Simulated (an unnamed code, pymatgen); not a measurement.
**Zn5Pb: calculated diffraction lines**

```cif
data_sample
_cell_length_a 3.06260
_cell_length_b 3.06260
_cell_length_c 13.15336
_cell_angle_alpha 90.0000
_cell_angle_beta 90.0000
_cell_angle_gamma 120.0000
_space_group_name_H-M_alt 'P-6m2'
_space_group_IT_number 187
loop_
_space_group_symop_operation_xyz
  'x,y,z'
  '-x+y,-x,-z'
  '-y,x-y,z'
  'x,y,-z'
  '-x+y,-x,z'
  '-y,x-y,-z'
  '-y,-x,-z'
  'x,x-y,z'
  '-x+y,y,-z'
  '-y,-x,z'
  'x,x-y,-z'
  '-x+y,y,z'
loop_
_atom_site_label
_atom_site_type_symbol
_atom_site_fract_x
_atom_site_fract_y
_atom_site_fract_z
_atom_site_occupancy
  Pb1 Pb 0.000000 0.000000 0.000000 1
  Zn1 Zn 0.666667 0.333333 0.20492 1
  Zn2 Zn 0.000000 0.000000 0.35285 1
  Zn3 Zn 0.666667 0.333333 0.500000 1
```

The structure is made up (other elements in a known structure type) and was relaxed with DFT (PBEsol) in that symmetry; it need not be stable.

Give the powder pattern for X-rays of λ = 1 Å, 2θ from 2° to 50° (lines of intensity 1 or more; isotropic B of 0.45 Å² (Pb) and 0.58 Å² (Zn)).

```
2θ (°)    d (Å)      I     hkl
 4.357  13.1534   29.5     001
 8.720   6.5767   13.2     002
13.096   4.3845   10.6     003
17.492   3.2883    9.9     004
21.732   2.6523   34.4     100
21.913   2.6307   10.0     005
22.175   2.6000   13.3     101
23.456   2.4598   23.2     102
25.456   2.2694  100.0     103
26.368   2.1922   11.7     006
28.032   2.0645    4.9     104
31.055   1.8678   10.4     105
34.423   1.6897   15.4     106
35.409   1.6442    1.9     008
38.065   1.5333    8.4     107
38.115   1.5313   21.9     110
38.383   1.5210    1.3     111
39.176   1.4914    2.1     112
40.012   1.4615    1.6     009
40.469   1.4457    3.3     113
41.930   1.3974    8.2     108
42.223   1.3882    5.0     114
44.300   1.3261    3.9     200
44.396   1.3234    7.2     115
44.537   1.3195    1.9     201
44.684   1.3153    1.1  0 0 10
45.240   1.3000    3.3     202
45.986   1.2800    5.5     109
46.395   1.2694   14.5     203
46.943   1.2554   11.0     116
49.951   1.1842    2.3     205
```

The strongest lines are 103 at 25.46°, 100 at 21.73° and 001 at 4.36°. These are simulated lines (pymatgen; kinematic powder X-ray diffraction, neutral independent atoms without anomalous dispersion, Lorentz-polarisation factor of an unpolarised beam without monochromator).

Intensity goes as |F|² × multiplicity × Lorentz-polarisation factor, with F = Σ f exp(−B s²) × Σ exp 2πi(hx + ky + lz) over the elements, s = sin θ/λ (f in electrons):

| hkl | s (Å⁻¹) | Pb: f·T × phase sum | Zn: f·T × phase sum | abs F | m | LP | I |
| --- | --- | --- | --- | --- | --- | --- | --- |
| 103 | 0.220 | 66.44 × (1.00) | 22.90 × (3.12+2.17i) | 146.5 | 12 | 38.3 | 100.0 |
| 005 | 0.190 | 69.24 × (1.00) | 24.15 × (1.15) | 97.1 | 2 | 52.5 | 10.0 |
| 003 | 0.114 | 76.08 × (1.00) | 27.23 × (-0.64) | 58.8 | 2 | 150.8 | 10.6 |

For 103, |F| is 81 % of what all atoms in phase would give; for 003 it is 28 %.

Measured cost of the runs behind these results (Zn5Pb), all on 4 threads of Arm Neoverse V1, shared host:

| program | run | level | atoms | k-mesh | cutoff | wall time |
| --- | --- | --- | --- | --- | --- | --- |
| pymatgen | X-ray powder pattern | – | – | – | – | 1.4 s |
| unnamed code | cell relaxation | PBEsol | 6 | 10×10×2 | 420 eV | 40 s |

[Logs are printed without paths, hosts, clocks, repeated set-up lines and the standing remarks that a program may print on its own settings, such as how far it seeks lower states.]

[A formula made up here can match a known compound.]
